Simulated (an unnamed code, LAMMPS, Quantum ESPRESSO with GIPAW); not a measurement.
# P4Li8S14: from melt to NMR spectrum, part 2 of 3

LAMMPS, the unnamed code and Quantum ESPRESSO with GIPAW; PBE.

So far. Step 1 (Melt and quench): After the quench: O replaced by S; the volume is scaled by 1.85.

## Step 3: Field gradients

Quadrupolar couplings follow from the ground-state density, with its shape near the nuclei restored by PAW, so they come from a single point.

This step: DFT, PBE, plane waves, PAW, scalar-relativistic, field gradients; PAW set soft_1, on the relaxed atoms.

Contents of input.yaml:

```yaml
crystal:
  lattice:
    - [6.83936313, -0.25254348, -0.47468959]
    - [-0.25254348, 8.43495399, -0.10250607]
    - [-0.47468959, -0.10250607, 9.02365523]
  atoms:
    - { symbol: P, position: [0.08461331, 0.64933051, 0.12638375] }
    - { symbol: P, position: [0.87529668, 0.16249794, 0.78480501] }
[... 18 atom lines left out ...]
    - { symbol: S, position: [0.92476114, 0.98846864, 0.61461112] }
    - { symbol: S, position: [0.62612673, 0.27494286, 0.75688354] }
    - { symbol: S, position: [0.78074647, 0.23878368, 0.33599586] }
    - { symbol: S, position: [0.3290052, 0.16076586, 0.44271419] }
    - { symbol: S, position: [0.82809933, 0.61536113, 0.54158666] }
    - { symbol: S, position: [0.46369615, 0.81617168, 0.6740634] }
  symmetry: { detect: false }
kpoints:
  mp_grid: { grid: [2, 2, 2] }
scf:
  occupations: { method: fixed }
hamiltonian:
  xc: pbe
  pseudopotentials: { kind: paw, frozen_core: stored, paw: { folder: soft_1 } }
output:
  forces: true
  stress: true
  efg: { quadrupole_moments_barn: { Li: -0.0401, S: -0.0694 } }
  write_density: true
  write_potential: true
  elf: true
  volumetric_format: npy
```

Started as:

```bash
> dft run input.yaml --threads 8 --pin off --max-ram 14336MiB --backend cpu --events-out ev --progress --plain --runs-dir out
```

The program printed:

```text
[... set-up, SCF cycles and energies left out ...]
--- PAW observables at the nuclei: V_zz in 10²¹ V/m², potentials from the cell's mean, atoms counted from 1 ---
  atom   1  P  V_zz =    +1.898198   η = 0.3933   by run symmetry: not_imposed
            electrostatic potential = -1487.274949 V   contact ρ = none
  atom   2  P  V_zz =    +4.497461   η = 0.6245   by run symmetry: not_imposed
            electrostatic potential = -1487.335181 V   contact ρ = none
  atom   3  P  V_zz =    +3.982273   η = 0.6297   by run symmetry: not_imposed
            electrostatic potential = -1487.109441 V   contact ρ = none
  atom   4  P  V_zz =    -2.635597   η = 0.9070   by run symmetry: not_imposed
            electrostatic potential = -1486.843399 V   contact ρ = none
  atom   5  Li V_zz =    +0.177725   η = 0.5717   by run symmetry: not_imposed   C_q = -0.1723 MHz
            electrostatic potential = -166.528489 V   contact ρ = none
  atom   6  Li V_zz =    +0.144431   η = 0.3857   by run symmetry: not_imposed   C_q = -0.1400 MHz
            electrostatic potential = -165.867739 V   contact ρ = none
  atom   7  Li V_zz =    -0.052589   η = 0.9047   by run symmetry: not_imposed   C_q = +0.0510 MHz
            electrostatic potential = -165.756720 V   contact ρ = none
  atom   8  Li V_zz =    +0.086995   η = 0.9510   by run symmetry: not_imposed   C_q = -0.0844 MHz
            electrostatic potential = -165.963247 V   contact ρ = none
  atom   9  Li V_zz =    +0.103961   η = 0.6030   by run symmetry: not_imposed   C_q = -0.1008 MHz
            electrostatic potential = -165.394739 V   contact ρ = none
  atom  10  Li V_zz =    -0.064429   η = 0.5947   by run symmetry: not_imposed   C_q = +0.0625 MHz
            electrostatic potential = -165.986375 V   contact ρ = none
  atom  11  Li V_zz =    -0.110577   η = 0.4957   by run symmetry: not_imposed   C_q = +0.1072 MHz
            electrostatic potential = -165.834165 V   contact ρ = none
  atom  12  Li V_zz =    +0.103045   η = 0.8976   by run symmetry: not_imposed   C_q = -0.0999 MHz
            electrostatic potential = -165.509685 V   contact ρ = none
  atom  13  S  V_zz =   -21.537519   η = 0.5631   by run symmetry: not_imposed   C_q = +36.1418 MHz
            electrostatic potential = -1628.861066 V   contact ρ = none
  atom  14  S  V_zz =   +18.395153   η = 0.0499   by run symmetry: not_imposed   C_q = -30.8686 MHz
            electrostatic potential = -1630.067875 V   contact ρ = none
  atom  15  S  V_zz =   +18.215424   η = 0.2651   by run symmetry: not_imposed   C_q = -30.5670 MHz
            electrostatic potential = -1630.075642 V   contact ρ = none
  atom  16  S  V_zz =   +18.881428   η = 0.2466   by run symmetry: not_imposed   C_q = -31.6846 MHz
            electrostatic potential = -1630.366259 V   contact ρ = none
  atom  17  S  V_zz =   +19.307789   η = 0.1585   by run symmetry: not_imposed   C_q = -32.4001 MHz
            electrostatic potential = -1629.985327 V   contact ρ = none
  atom  18  S  V_zz =   +17.962178   η = 0.1356   by run symmetry: not_imposed   C_q = -30.1421 MHz
            electrostatic potential = -1630.352026 V   contact ρ = none
  atom  19  S  V_zz =   +17.656586   η = 0.1331   by run symmetry: not_imposed   C_q = -29.6292 MHz
            electrostatic potential = -1629.984490 V   contact ρ = none
  atom  20  S  V_zz =   +18.847498   η = 0.0602   by run symmetry: not_imposed   C_q = -31.6277 MHz
            electrostatic potential = -1630.109635 V   contact ρ = none
  atom  21  S  V_zz =   -20.244955   η = 0.7618   by run symmetry: not_imposed   C_q = +33.9727 MHz
            electrostatic potential = -1628.978684 V   contact ρ = none
  atom  22  S  V_zz =   +18.256767   η = 0.2460   by run symmetry: not_imposed   C_q = -30.6364 MHz
            electrostatic potential = -1630.228277 V   contact ρ = none
  atom  23  S  V_zz =   +18.550325   η = 0.1016   by run symmetry: not_imposed   C_q = -31.1290 MHz
            electrostatic potential = -1629.902812 V   contact ρ = none
  atom  24  S  V_zz =   +18.657912   η = 0.0704   by run symmetry: not_imposed   C_q = -31.3096 MHz
            electrostatic potential = -1630.157603 V   contact ρ = none
  atom  25  S  V_zz =   +18.677246   η = 0.1100   by run symmetry: not_imposed   C_q = -31.3420 MHz
            electrostatic potential = -1629.534473 V   contact ρ = none
  atom  26  S  V_zz =   +19.644307   η = 0.2259   by run symmetry: not_imposed   C_q = -32.9648 MHz
            electrostatic potential = -1629.719296 V   contact ρ = none
--- Band table (eV; the first three rows and the last of 8) ---
[...]
```

Elapsed: 5.9 s, on 8 threads of Arm Neoverse V1, shared host; peak memory 1.8 GiB.

The largest coupling is 36.1 MHz, on S13 (bridging P-S-P).

## Step 4: The SCF step for GIPAW

The magnetic response is built on the occupied wave functions of its own program, converged tightly since errors pass straight into the currents.

A patched development version of Quantum ESPRESSO. The PAW files were made with ld1.x from the pslibrary 1.0.0 recipes, with GIPAW reconstruction switched on.

Contents of scf.in:

```
&control
  calculation = 'scf'
  prefix = 'x'
  outdir = './tmp/'
  pseudo_dir = './'
/
&system
  ibrav = 0
  nat = 26
  ntyp = 3
  ecutwfc = 50
  ecutrho = 330
  nbnd = 64
  nosym = .true.
/
&electrons
  conv_thr = 1.0d-09
  mixing_beta = 0.7
  electron_maxstep = 100
/
ATOMIC_SPECIES
  P 30.974 P.pbe-n-kjpaw_psl.1.0.0-gipaw.UPF
  Li 6.940 Li.pbe-sl-kjpaw_psl.1.0.0-gipaw.UPF
  S 32.060 S.pbe-n-kjpaw_psl.1.0.0-gipaw.UPF
CELL_PARAMETERS angstrom
  6.83936313 -0.25254348 -0.47468959
  -0.25254348 8.43495399 -0.10250607
  -0.47468959 -0.10250607 9.02365523
ATOMIC_POSITIONS crystal
  P 0.08461331 0.64933051 0.12638375
  P 0.87529668 0.16249794 0.78480501
  P 0.51722863 0.10526043 0.30084122
  P 0.68686639 0.82287022 0.55098541
  Li 0.16720656 0.93131994 -0.00170419
  Li 0.59048641 0.36997766 0.51311234
  Li 1.10033890 0.18725852 0.20407210
  Li 0.69320416 0.28450949 0.03598286
  Li 0.60150700 0.81607864 0.95319229
  Li -0.06576952 0.51969679 0.80246553
  Li 0.81749303 0.51853932 0.29111658
  Li 0.19875370 0.71056723 0.46439545
  S 0.58675728 0.85645704 0.32160803
  S 0.17996117 0.48083979 0.27421223
  S -0.13270225 0.04054862 0.97882675
  S 0.07938812 0.85262693 0.24960045
  S 0.40898331 0.12486825 0.08207659
  S 0.12604387 0.29289967 0.77901649
  S 0.79377487 0.57838837 0.03317734
  S 0.24334240 0.67241181 0.94780698
  S 0.92476114 0.98846864 0.61461112
  S 0.62612673 0.27494286 0.75688354
  S 0.78074647 0.23878368 0.33599586
  S 0.32900520 0.16076586 0.44271419
  S 0.82809933 0.61536113 0.54158666
  S 0.46369615 0.81617168 0.67406340
K_POINTS automatic
  2 2 2 1 1 1
```

Started as:

```bash
> mpirun -np 8 pw.x -nk 2 -in scf.in > scf.out
```

The program printed:

```text
bravais-lattice index     =            0
     lattice parameter (alat)  =      12.9644  a.u.
     unit-cell volume          =    3495.6338 (a.u.)^3
     number of atoms/cell      =           26
     number of atomic types    =            3
     number of electrons       =       128.00
     number of Kohn-Sham states=           64
     kinetic-energy cutoff     =      50.0000  Ry
     charge density cutoff     =     330.0000  Ry
     scf convergence threshold =      1.0E-09
     mixing beta               =       0.7000
     number of iterations used =            8  plain     mixing
     Exchange-correlation= SLA-PW-PBX-PBC
                           (   1   4   3   4   0   0   0)
[...]
P                 5.00    30.97400     P ( 1.00)
     Li                3.00     6.94000     Li( 1.00)
     S                 6.00    32.06000     S ( 1.00)

     No symmetry found
[...]
number of k points=     4
[...]
Dense  grid:   353913 G-vectors     FFT dimensions: (  75,  96, 100)

     Smooth grid:   166979 G-vectors     FFT dimensions: (  60,  72,  80)

     Initial potential from superposition of free atoms

     starting charge     127.9620, renormalised to     128.0000
     Starting wfcs are  112 randomized atomic wfcs

     Self-consistent Calculation

     iteration #  1     ecut=    50.00 Ry     beta= 0.70
     Davidson diagonalization with overlap
     ethr =  1.00E-02,  avg # of iterations =  2.0

     total energy              =   -1271.28056645 Ry
     estimated scf accuracy    <       1.28487718 Ry

     iteration #  2     ecut=    50.00 Ry     beta= 0.70
     Davidson diagonalization with overlap
     ethr =  1.00E-03,  avg # of iterations =  5.2

     total energy              =   -1271.47918999 Ry
     estimated scf accuracy    <       2.43613192 Ry

     iteration #  3     ecut=    50.00 Ry     beta= 0.70
     Davidson diagonalization with overlap
     ethr =  1.00E-03,  avg # of iterations =  3.8

     total energy              =   -1271.92453597 Ry
     estimated scf accuracy    <       0.08262452 Ry

     iteration #  4     ecut=    50.00 Ry     beta= 0.70
     Davidson diagonalization with overlap
     ethr =  6.46E-05,  avg # of iterations =  5.0

     total energy              =   -1271.97096765 Ry
     estimated scf accuracy    <       0.04190845 Ry

     iteration #  5     ecut=    50.00 Ry     beta= 0.70
     Davidson diagonalization with overlap
     ethr =  3.27E-05,  avg # of iterations =  3.0

     total energy              =   -1271.97789894 Ry
     estimated scf accuracy    <       0.00751573 Ry

     iteration #  6     ecut=    50.00 Ry     beta= 0.70
     Davidson diagonalization with overlap
     ethr =  5.87E-06,  avg # of iterations =  3.8

     total energy              =   -1271.97974177 Ry
     estimated scf accuracy    <       0.00138281 Ry

[...]
total energy              =   -1271.98048771 Ry
[...]
iteration # 16     ecut=    50.00 Ry     beta= 0.70
     Davidson diagonalization with overlap
     ethr =  2.34E-12,  avg # of iterations =  7.0

     total energy              =   -1271.98048771 Ry
     estimated scf accuracy    <          3.2E-09 Ry

     iteration # 17     ecut=    50.00 Ry     beta= 0.70
     Davidson diagonalization with overlap
     ethr =  2.34E-12,  avg # of iterations =  2.0

     total energy              =   -1271.98048771 Ry
     estimated scf accuracy    <          1.3E-09 Ry

     iteration # 18     ecut=    50.00 Ry     beta= 0.70
     Davidson diagonalization with overlap
     ethr =  9.89E-13,  avg # of iterations =  2.0

     End of self-consistent calculation
     [one-electron energies left out]

!    total energy              =   -1271.98048771 Ry
     total all-electron energy =    -14036.049945 Ry
     estimated scf accuracy    <          2.3E-10 Ry

     The total energy is the sum of the following terms:
     one-electron contribution =    -123.43253819 Ry
     hartree contribution      =     103.72347744 Ry
     xc contribution           =    -118.76079650 Ry
     ewald contribution        =    -320.38435846 Ry
     one-center paw contrib.   =    -813.12627200 Ry

     convergence has been achieved in  18 iterations
[...]
JOB DONE.
```

Hardware: 8 MPI ranks.

(Continued in part 3 of 3.)

[Banner, clock, file and message-heading lines were taken out of the pw.x and gipaw.x logs.]

[Logs are printed without paths, hosts, clocks, repeated set-up lines and the standing remarks that a program may print on its own settings, such as how far it seeks lower states.]

[Hosts, paths, dates, database ids (printed as entryN), source tags and the programs' standing remarks are cut or masked in the printed files.]

[Where a shifted k mesh is named, it is that of the shielding runs; field gradients and relaxations by the unnamed code can have run on the unshifted mesh.]

[This study's Quantum ESPRESSO runs used a patched development version (8.0dev).]
